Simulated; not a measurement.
## Quasiparticle gap of Al2Se3 (alpha (ferroelectric) quintuple layer)

Wanted: the gap of Al2Se3 (alpha (ferroelectric) quintuple layer) with a many-body correction, and the time that it takes.

Main program and level: unnamed code; PBE, then G0W0 on it, plane waves, PAW.

### Step 1. Set-up

The cell holds 5 atoms: 3 Se and 2 Al. Cell: a = 3.790 Å, b = 3.790 Å, c = 40.800 Å, α = 90.0°, β = 90.0°, γ = 120.0°. Vacuum lies along c.

The start is a generated structure, not a measured one. The Coulomb interaction is cut off across the vacuum.

### Step 2. Relaxation

The structure is relaxed first.

This step: DFT, PBE, plane waves, PAW; PAW set soft_1.

The input, input.yaml:

```yaml
crystal:
  lattice:
    - [3.79, 0.0, 0.0]
    - [-1.895, 3.2822362803, 0.0]
    - [0.0, 0.0, 40.8]
  atoms:
    - { symbol: Se, position: [0.0, 0.0, 0.5833333333] }
    - { symbol: Al, position: [0.3333333333, 0.6666666667, 0.5526960784] }
    - { symbol: Se, position: [0.3333333333, 0.6666666667, 0.4901960784] }
    - { symbol: Al, position: [0.6666666667, 0.3333333333, 0.4485294118] }
    - { symbol: Se, position: [0.0, 0.0, 0.4166666667] }
  periodic: [true, true, false]
kpoints:
  mp_grid: { grid: [6, 6, 1] }
hamiltonian:
  xc: pbe
  pseudopotentials: { kind: paw, paw: { folder: soft_1 } }
scf:
  occupations: { method: fermi_dirac, width: 0.02 }
relax:
  f_tol: 0.01
  max_steps: 100
  cell: {}
```

The run is started by

```
$ dft run input.yaml --threads 4 --pin off --max-ram 17510MiB --backend cpu --events-out ev --progress --plain --runs-dir out
```

Numbers of over 12 decimals in the logs are rounded to 6 here.

The log of the run:

```text
Engine: dft, aarch64-unknown-linux-gnu
Pseudopotentials: kind: paw
Pseudopotential: Se, paw, valence charge 16, recommended cutoff 420 eV (normal), soft_1/Se.paw
Pseudopotential: Al, paw, valence charge 3, recommended cutoff 420 eV (normal), soft_1/Al.paw
Functional definition: PBE
  parameter kappa = 0.804
  parameter beta = 0.066725
  exchange = pbe_x(kappa = kappa, mu = beta*pi^2/3)
  correlation = pbe_c(beta = beta)
Crystal: 5 atoms, lattice volume = 507.539 Å³
Basis set: ecut = 420 eV, 9941 PW (Γ), exchange–correlation on 54×54×576 points (8 copies of the dense FFT grid, shifted against one another)
Bands: 33, of which v1, the nominal top of the filled ones, is band 27 counted from 1 (26 counted from 0)
Symmetry: 6 space group operations
Space group: P3m1 (ITA 156), of the structure as read, at distance tolerance 8.0e-5 Å
k-points: 7 of 36 (time reversal used)
Non-local potential: Se, projectors of the file, l = 0: 2, l = 1: 2, l = 2: 3, l = 3: 1
Non-local potential: Al, projectors of the file, l = 0: 2, l = 1: 2, l = 2: 1
PAW form: soft (Blöchl's): semilocal exchange-correlation on the pseudo side does not see the compensation charge
PAW one-centre angular grid: Se, 590 points (default); XC on 64 Gauss nodes
PAW one-centre angular grid: Al, 110 points (default); XC on 64 Gauss nodes
Initial density: superposition of atomic densities (neutral atoms: chi_scale 0, normalization atom)
Initial wavefunctions: pseudopotential atomic-orbital guess
Functional: x = pbe(κ = 0.804, μ = 0.219515), c = pbe(β = 0.066725)
SCF iter   1: F=—  HF=-17486.715929 eV  |F-HF|=—  |Δ(HF+E_count)|=         —  Δρ=1.58e-2  dr2=3.43e0  ethr=3.10e-3  ⟨swp⟩=14.0  Hψ=1403  notcnv=0
preconditioner: auto → Resta (q_TF=auto, 1.878 Å⁻¹)  ε∞=1.7  [insulator: Δε(μ)=2.134 eV  Ē_g=9.560 eV  σ=0.020 eV  W_gap=1.00  n_scr=24 (ndim 8)  ℏωp=8.1 eV  f_vac=0.735  D(μ)=0.00/eV (n_scr^D=0)  ε∞_Penn≈1.7  vacuum switching on, ρ_ref=6.6e-3 e/Å³]
SCF iter   2: F=—  HF=-17487.109434 eV  |F-HF|=—  |Δ(HF+E_count)|=   3.94e-1  Δρ=1.45e-2  dr2=4.01e1  ethr=3.10e-3  ⟨swp⟩=4.7  Hψ=453  notcnv=0  defer=9  recentre
preconditioner: auto → LDOS  [insulator: Δε(μ)=0.359 eV  Ē_g=7.568 eV  σ=0.020 eV  W_gap=0.73  n_scr=24 (ndim 8)  ℏωp=7.7 eV  f_vac=0.738  D(μ)=4.28/eV (n_scr^D=16)  ε∞_Penn≈2.0  β→1.0]
SCF iter   3: F=—  HF=-17486.426595 eV  |F-HF|=—  |Δ(HF+E_count)|=   6.83e-1  Δρ=1.20e-2  dr2=2.14e0  ethr=3.10e-3  ⟨swp⟩=4.9  Hψ=470  notcnv=0  defer=7
SCF iter   4: F=—  HF=-17486.152451 eV  |F-HF|=—  |Δ(HF+E_count)|=   2.74e-1  Δρ=7.50e-3  dr2=6.66e-1  ethr=3.10e-3  ⟨swp⟩=2.3  Hψ=346  notcnv=0  defer=12
SCF iter   5: F=—  HF=-17486.040487 eV  |F-HF|=—  |Δ(HF+E_count)|=   1.12e-1  Δρ=1.56e-3  dr2=9.60e-2  ethr=1.23e-3  ⟨swp⟩=3.4  Hψ=426  notcnv=0  defer=13
SCF iter   6: F=—  HF=-17486.031906 eV  |F-HF|=—  |Δ(HF+E_count)|=   8.58e-3  Δρ=7.50e-4  dr2=4.98e-2  ethr=1.78e-4  ⟨swp⟩=4.1  Hψ=423  notcnv=0  defer=13
SCF iter   7: F=—  HF=-17486.028470 eV  |F-HF|=—  |Δ(HF+E_count)|=   3.44e-3  Δρ=3.63e-4  dr2=1.18e-2  ethr=9.21e-5  ⟨swp⟩=3.4  Hψ=332  notcnv=0  defer=12
SCF iter   8: F=—  HF=-17486.027721 eV  |F-HF|=—  |Δ(HF+E_count)|=   7.49e-4  Δρ=1.96e-4  dr2=4.29e-3  ethr=2.18e-5  ⟨swp⟩=2.1  Hψ=311  notcnv=0  defer=12
SCF iter   9: F=—  HF=-17486.027329 eV  |F-HF|=—  |Δ(HF+E_count)|=   3.92e-4  Δρ=8.19e-5  dr2=4.84e-4  ethr=7.94e-6  ⟨swp⟩=2.9  Hψ=325  notcnv=0  defer=12
SCF iter  10: F=—  HF=-17486.027293 eV  |F-HF|=—  |Δ(HF+E_count)|=   3.56e-5  Δρ=2.98e-5  dr2=2.43e-5  ethr=8.97e-7  ⟨swp⟩=2.3  Hψ=321  notcnv=0  defer=12
SCF iter  11: F=—  HF=-17486.027366 eV  |F-HF|=—  |Δ(HF+E_count)|=   7.24e-5  Δρ=8.87e-6  dr2=4.04e-7  ethr=4.51e-8  ⟨swp⟩=2.7  Hψ=317  notcnv=0  defer=12
SCF iter  12: F=—  HF=-17486.027366 eV  |F-HF|=—  |Δ(HF+E_count)|=   5.79e-7  Δρ=2.81e-6  dr2=2.62e-7  ethr=1.85e-10  ⟨swp⟩=7.0  Hψ=974  notcnv=0
SCF iter  13: F=-17486.027366 eV  HF=-17486.027366 eV  |F-HF|=5.71e-8  |Δ(HF+E_count)|=   1.21e-7  Δρ=1.33e-6  dr2=6.96e-8  ethr=1.85e-10  ⟨swp⟩=3.9  Hψ=819  notcnv=0
SCF 1 converged in 13 iterations: F = -17486.027366 eV  dr2 = 6.96e-8
  greatest PAW one-centre occupation: 1.000 electrons in one spin orbital (limit 2), on the Se atom at site 2 (counted from 0), in its partial waves of l = 2
relax step   1: F+E_penalty+E_count = -17486.02736630 eV  Δ(F+E_penalty+E_count) = +0.000e0 eV  max|allowed force component| = 8.961e-1 eV/Å  Δτ_max = 0.0000 Å  P = -1.621 N/m  Ω = 507.539 Å³  fix = [c, alpha, beta]  reactions: c +0.000 N/m  (13 SCF iters, dr2 threshold 1.00e-7 eV, accepted)
[...]
relax step   2: F+E_penalty+E_count = -17486.33758869 eV  Δ(F+E_penalty+E_count) = -3.102e-1 eV  max|allowed force component| = 3.624e-1 eV/Å  Δτ_max = 0.1948 Å  P = -0.522 N/m  Ω = 506.866 Å³  energy of the carried Pulay correction = +1.272e-5 eV  fix = [c, alpha, beta]  reactions: c -0.000 N/m  (8 SCF iters, dr2 threshold 5.00e-7 eV, accepted)
[...]
relax step   3: F+E_penalty+E_count = -17486.36497019 eV  Δ(F+E_penalty+E_count) = -2.738e-2 eV  max|allowed force component| = 4.780e-1 eV/Å  Δτ_max = 0.1219 Å  P = +0.195 N/m  Ω = 506.029 Å³  energy of the carried Pulay correction = +2.860e-5 eV  fix = [c, alpha, beta]  reactions: c +0.000 N/m  (8 SCF iters, dr2 threshold 5.00e-7 eV, accepted)
[...]
relax step   4: F+E_penalty+E_count = -17486.36784440 eV  Δ(F+E_penalty+E_count) = -2.874e-3 eV  max|allowed force component| = 2.856e-1 eV/Å  Δτ_max = 0.0311 Å  P = -0.314 N/m  Ω = 511.411 Å³  energy of the carried Pulay correction = -7.294e-5 eV  fix = [c, alpha, beta]  reactions: c -0.000 N/m  (7 SCF iters, dr2 threshold 5.00e-7 eV, accepted)
[...]
relax step   5: F+E_penalty+E_count = -17486.37538565 eV  Δ(F+E_penalty+E_count) = -7.541e-3 eV  max|allowed force component| = 1.912e-2 eV/Å  Δτ_max = 0.0242 Å  P = -0.051 N/m  Ω = 507.883 Å³  energy of the carried Pulay correction = -6.502e-6 eV  fix = [c, alpha, beta]  reactions: c -0.000 N/m  (7 SCF iters, dr2 threshold 5.00e-7 eV, accepted)
[...]
relax step   6: F+E_penalty+E_count = -17486.37543387 eV  Δ(F+E_penalty+E_count) = -4.821e-5 eV  max|allowed force component| = 4.182e-3 eV/Å  Δτ_max = 0.0015 Å  P = -0.007 N/m  Ω = 507.459 Å³  energy of the carried Pulay correction = +1.503e-6 eV  fix = [c, alpha, beta]  reactions: c -0.000 N/m  (6 SCF iters, dr2 threshold 2.28e-8 eV, accepted)
[...]
relax step   7: F+E_penalty+E_count = -17486.37543330 eV  Δ(F+E_penalty+E_count) = +5.700e-7 eV  max|allowed force component| = 4.169e-3 eV/Å  Δτ_max = 0.0000 Å  P = -0.006 N/m  Ω = 507.459 Å³  fix = [c, alpha, beta]  reactions: c -0.000 N/m  stress off target by 6.45e-3 N/m on what of the cell is left free  SCF on the basis re-selected at this cell (its energy is not comparable with the rows above)  (8 SCF iters)
basis re-selected at this cell: Δ(F+E_penalty+E_count) = +5.700e-7 eV, ΔP = +0.001 N/m vs the last step (what re-selecting the basis moved, of the pressure what is left beyond the Pulay correction that the steps carried, after the strain that the cell walked since its last selection, with what the two solves' SCF thresholds leave and, on support functions, any second-order correction that the steps lacked; it is no m [...]
SCF converged after 8 iterations
Free energy (F): -17486.375433 eV
Harris-Foulkes:  -17486.375433 eV  (|F-HF|=1.56e-10)
Internal energy: -17486.375433 eV  (E = F + TS)
E sigma→0 (E₀):  -17486.375433 eV
Fermi energy:    -4.769758 eV
--- Per-component energies (eV) ---
  E_band       = -1836.331966
  E_kinetic    = 378.812241
  E_local      = -162956.047369  (includes V_loc(G=0)·N_el)
  E_nonlocal   = -1044.906595
  E_hartree    = 81343.490755
  E_xc         = -331.379729
  E_vxc        = -330.389812  (∫ρ·V_xc dr)
  E_paw        = -7328.415548  (= ΣΔE_a)
  E_vpaw       = -570.781229  (= ΣTr[D̂ρ^β])
  E_aug_tail   = -0.001100  (compensation charges beyond the density's cutoff)
  E_ewald      = 72452.071911
  E_smearing   = -0.000000  (= −TS)
  E_closure    = 0.000000  (closes the sum)
  Σ components = -17486.375433   (vs F -17486.375433, Δ=0.00e0)
--- Forces (eV/Å), atoms counted from 1 ---
  atom   1  Se     0.00000000     0.00000000    -0.00167702
  atom   2  Al    -0.00000000    -0.00000000     0.00416857
  atom   3  Se     0.00000000     0.00000000    -0.00029523
  atom   4  Al     0.00000000     0.00000000     0.00043279
  atom   5  Se    -0.00000000    -0.00000000    -0.00263032
  max |Σ_I F_I| component: 1.22e-6 eV/Å
--- 2D stress c σ (N/m, compression-positive) ---
       -0.006446       0.000000       0.000000
        0.000000      -0.006446       0.000000
        0.000000       0.000000      -0.000000
  P = ½ c Tr σ = -0.0064 N/m
--- Relaxed structure (6 steps of the walk, 6 accepted, 1 SCFs on fresh bases) ---
  F+E_penalty+E_count = -17486.37543330 eV   max|allowed force component| = 4.169e-3 eV/Å   (the final SCF, on the basis selected at the relaxed cell)
  cell:  # Å, volume = 507.4593 Å³
    - [3.789703, 0.0, 0]
    - [-1.894852, 3.281979, 0]
    - [0, 0, 40.8]
  atoms:
    - { symbol: Se, position: [-1.4802973661453342e-17, -3.3306690739077814e-17, 0.576187] }
    - { symbol: Al, position: [0.333333, 0.666667, 0.548455] }
    - { symbol: Se, position: [0.333333, 0.666667, 0.491404] }
    - { symbol: Al, position: [0.666667, 0.333333, 0.452640] }
    - { symbol: Se, position: [-1.4802973661453342e-17, -3.3306690739077814e-17, 0.422735] }
```

Run time: 21 s. Hardware: 4 threads of Arm Neoverse V1, shared host; peak memory 0.76 GiB; 76 s of CPU time.

Relaxation path:

```csv
step,energy less that of the first step (eV),largest force component (eV/Å),volume (Å³)
1,0.0000,0.8961,507.54
2,-0.3102,0.3624,506.87
3,-0.3376,0.4780,506.03
4,-0.3405,0.2856,511.41
5,-0.3480,0.0191,507.88
6,-0.3481,0.0042,507.46
7*,-0.3481,0.0042,507.46
```

Relaxation steps marked * repeat the geometry before them on a plane-wave basis chosen anew for their cell, so energy and pressure can jump there.

Forces are held to the 6 operations that the run works with; a distortion that breaks them can't arise in this run.

```
cell as run  before  after  change
      a (Å)   3.790  3.790  -0.0 %
      b (Å)   3.790  3.790  -0.0 %
```

The atoms that moved most (Å, along periodic axes as changes of fractional coordinates times the final cell, across vacuum about the mean position):

| atom | dx | dy | dz | length |
| --- | --- | --- | --- | --- |
| Se1 | 0.000 | 0.000 | -0.292 | 0.292 |
| Se5 | 0.000 | 0.000 | 0.248 | 0.248 |
| Al2 | 0.000 | 0.000 | -0.173 | 0.173 |
| Al4 | 0.000 | 0.000 | 0.168 | 0.168 |
| Se3 | 0.000 | 0.000 | 0.049 | 0.049 |

Final coordinates:

```xyz
5
Lattice="3.7897 0.0000 0.0000 -1.8949 3.2820 0.0000 0.0000 0.0000 40.8000" Properties=species:S:1:pos:R:3
Se    0.0000    0.0000   23.5084
Al    0.0000    2.1880   22.3770
Se    0.0000    2.1880   20.0493
Al    1.8949    1.0940   18.4677
Se    0.0000    0.0000   17.2476
```

### Step 3. The PBE band structure

Levels along a band path and on the mesh show where this functional puts the band edges.

The cell differs from the one that the last finished run ended in (c 40.800 → 35.700 Å).

The input, input.yaml:

```yaml
crystal:
  lattice:
    - [3.7897032775, 0.0, 0.0]
    - [-1.8948516388, 3.2819793111, 0.0]
    - [0.0, 0.0, 35.7]
  atoms:
    - { symbol: Se, position: [0.0, 0.0, 0.587686756] }
    - { symbol: Al, position: [0.3333333333, 0.6666666667, 0.5559933346] }
    - { symbol: Se, position: [0.3333333333, 0.6666666667, 0.490792555] }
    - { symbol: Al, position: [0.6666666667, 0.3333333333, 0.4464901811] }
    - { symbol: Se, position: [0.0, 0.0, 0.412313244] }
  periodic: [true, true, false]
kpoints:
  mp_grid: { grid: [6, 6, 1] }
  band_path:
    path:
      - [0, 0, 0]
      - [0.5, 0, 0]
      - [0.3333333333333, 0.3333333333333, 0]
      - [0, 0, 0]
    npoints: 10
hamiltonian:
  xc: pbe
  pseudopotentials: { kind: paw, paw: { folder: soft_1 } }
scf:
  occupations: { method: fermi_dirac, width: 0.02 }
  n_extra_bands: 5
output:
  eigenvalues: true
  forces: true
  stress: true
  write_density: true
  write_potential: true
  elf: true
  volumetric_format: npy
```

The log of the run:

```text
[...]
Crystal: 5 atoms, lattice volume = 444.027 Å³
Basis set: ecut = 420 eV, 8687 PW (Γ), exchange–correlation on 54×54×480 points (8 copies of the dense FFT grid, shifted against one another)
Bands: 32, of which v1, the nominal top of the filled ones, is band 27 counted from 1 (26 counted from 0)
Symmetry: 6 space group operations
[...]
k-points: 7 of 36 (time reversal used)
[...]
SCF iter   1: F=—  HF=-17486.974480 eV  |F-HF|=—  |Δ(HF+E_count)|=         —  Δρ=1.73e-2  dr2=2.73e0  ethr=3.10e-3  ⟨swp⟩=13.0  Hψ=1346  notcnv=0
[...]
SCF iter  10: F=-17486.375432 eV  HF=-17486.375432 eV  |F-HF|=1.30e-8  |Δ(HF+E_count)|=   2.12e-7  Δρ=2.63e-6  dr2=5.74e-8  ethr=1.85e-10  ⟨swp⟩=23.1  Hψ=2389  notcnv=0
SCF 1 converged in 10 iterations: F = -17486.375432 eV  dr2 = 5.74e-8
[...]
NSCF: frozen V_eff on 31 k-points
WARN: The input density's exchange-correlation potential varies sharply where the density is thin. Do not read a vacuum level from v_tot or v_xc, or from such a field of the output density. On a cell that repeats whose density bears no net charge and no dipole along the vacuum's axis use v_es (v_loc + v_h of the components); under efield.dipole_correction with no amplitude use v_es + v_field, which holds any external [...]
SCF converged after 10 iterations
Free energy (F): -17486.375432 eV
[...]
Internal energy: -17486.375432 eV  (E = F + TS)
E sigma→0 (E₀):  -17486.375432 eV
Fermi energy:    -4.769665 eV
[...]
--- Forces (eV/Å), atoms counted from 1 ---
  atom   1  Se     0.00000000     0.00000000    -0.00173321
  atom   2  Al    -0.00000000     0.00000000     0.00425402
  atom   3  Se    -0.00000000     0.00000000    -0.00036882
  atom   4  Al     0.00000000     0.00000000     0.00053826
  atom   5  Se     0.00000000    -0.00000000    -0.00270355
  max |Σ_I F_I| component: 1.33e-5 eV/Å
--- 2D stress c σ (N/m, compression-positive) ---
       -0.006292      -0.000000      -0.000000
        0.000000      -0.006292       0.000000
        0.000000       0.000000       0.000000
  P = ½ c Tr σ = -0.0063 N/m
--- Band table (eV; the first three rows and the last of 7) ---
  k-point 0: bands = [... 23 lower, -6.0448, -6.0448, -5.6887, -5.6887, -3.8823, -2.5872 (-2.5871°), -1.6458 (-1.6459°), -1.2850, ... 1 higher]
  k-point 1: bands = [... 23 lower, -6.7949, -6.6183, -6.3266, -5.6276, -2.9629, -2.1682 (-2.1682°), -1.6866 (-1.6866°), -0.8597, ... 1 higher]
  k-point 2: bands = [... 23 lower, -7.6650, -7.2767, -6.3984, -5.8708, -3.5986, -2.9513, -2.2713, -0.8844, ... 1 higher]
  k-point 6: bands = [... 23 lower, -8.2791, -8.1307, -7.5078, -5.9437, -3.3623, -2.3642, -0.8650, -0.7360, ... 1 higher]
  ° read free of the cell's end (the report's vacuum.weakly_bound_levels)
```

The job ended after 8.6 s (4 threads; peak memory 0.8 GiB).

This step gave:

```
filled bands                    : 27
gap                             : 1.690 eV
valence top at                  : k = (0.100, 0.000, 0.000)
conduction bottom at            : M
least direct gap                : 1.806 eV
cell height                     : 35.7 Å
thickness between outer atoms   : 6.261 Å
ionisation potential (top face) : 4.751 eV
electron affinity (top face)    : 3.061 eV
```

Over mesh and path the gap is 1.690 eV, from k = (0.100, 0.000, 0.000) to k = (0.500, 0.000, 0.000). The least direct gap found is 1.806 eV, at k = Γ. On the 6×6×1 mesh alone the same run gives 1.702 eV, so that mesh misses an edge of PBE: 1.702 − 1.690 = +0.012 eV. The program's warnings for this run: xc potential rough in thin density.

Electronic bands along the path, in eV, zero at the top of the highest nominally filled band:

```csv
point,band 24,band 25,band 26,band 27,band 28,band 29,band 30,band 31
Γ,-0.43,-0.43,-0.07,-0.07,1.73,3.03,3.97,4.33
halfway,-1.73,-1.37,-0.76,-0.12,2.41,3.13,3.75,4.78
M,-2.33,-1.91,-0.78,-0.40,1.69,2.18,2.78,4.54
halfway,-2.53,-2.33,-1.35,-0.42,2.31,2.95,3.69,4.66
K,-2.66,-2.52,-1.89,-0.33,2.25,3.25,4.75,4.88
halfway,-2.54,-1.16,-0.87,-0.55,3.13,3.44,4.15,4.20
Γ,-0.43,-0.43,-0.07,-0.07,1.73,3.03,3.97,4.33
```

Valence density in the ca plane at fractional y = 0.667, with atoms of Al and Se within 0.2 Å of it. It is the smooth field of the valence electrons, not physical close to the nuclei.

Ten steps, logarithmic in the rise over the least value, from '0' (0 e/Å³) to '9' (39 e/Å³), each cell a mean:
```
00000000000000000000111100000000000011110000
00000000000000000001111100000000000011110000
00000000000000000000111100000000000011110000
00000000000000000000000000111110000011000000
00000000000000000000000000123321100000000000
00000000000000000000000001248732100000000000
00000000000000000000000001269842100000000000
00000000000000000000000001247631100000000000
00000000000000000000000000122211000011000000
00000000000000000000011000011100000011100000
```
Columns run along c (16.0 Å, from fractional 0.21 to 0.65 of the cell), rows up along a (3.8 Å). Atoms in or near the plane, at fractional coordinates: Al at (0.56, 0.33), Se at (0.49, 0.33).

ELF in the ca plane at fractional y = 0.667, with atoms of Al and Se within 0.2 Å of it. It is the smooth field of the valence electrons, not physical close to the nuclei.

Values, 6 rows by 16 columns, each cell a mean:
```
0.00 0.00 0.00 0.00 0.01 0.13 0.55 0.76 0.78 0.29 0.23 0.10 0.29 0.67 0.67 0.37
0.00 0.00 0.00 0.00 0.00 0.10 0.49 0.72 0.70 0.33 0.42 0.21 0.33 0.69 0.64 0.32
0.00 0.00 0.00 0.00 0.00 0.02 0.15 0.32 0.26 0.54 0.76 0.66 0.37 0.61 0.33 0.08
0.00 0.00 0.00 0.00 0.00 0.00 0.01 0.03 0.06 0.58 0.35 0.80 0.29 0.17 0.10 0.01
0.00 0.00 0.00 0.00 0.00 0.00 0.03 0.08 0.08 0.58 0.51 0.79 0.27 0.31 0.14 0.02
0.00 0.00 0.00 0.00 0.00 0.04 0.27 0.47 0.40 0.48 0.75 0.54 0.40 0.68 0.45 0.15
```
Columns run along c (16.0 Å, from fractional 0.21 to 0.65 of the cell), rows up along a (3.8 Å). Atoms in or near the plane, at fractional coordinates: Al at (0.56, 0.33), Se at (0.49, 0.33).

[end of part 1 of 2]

[Paths, hosts, dates, memory and timing lines, banners, echoed tables and standing remarks are left out of the program output.]

[Logs are printed without paths, hosts, clocks, repeated set-up lines and the standing remarks that a program may print on its own settings, such as how far it seeks lower states.]

[Runs of the session that timed out or met a known fault of the program may be left out.]

[Cells called generated may have been cut or substituted from an entry of the Crystallography Open Database or the Materials Project.]

[Hosts, paths, dates, database ids (printed as entryN), source tags and the programs' standing remarks are cut or masked in the printed files.]
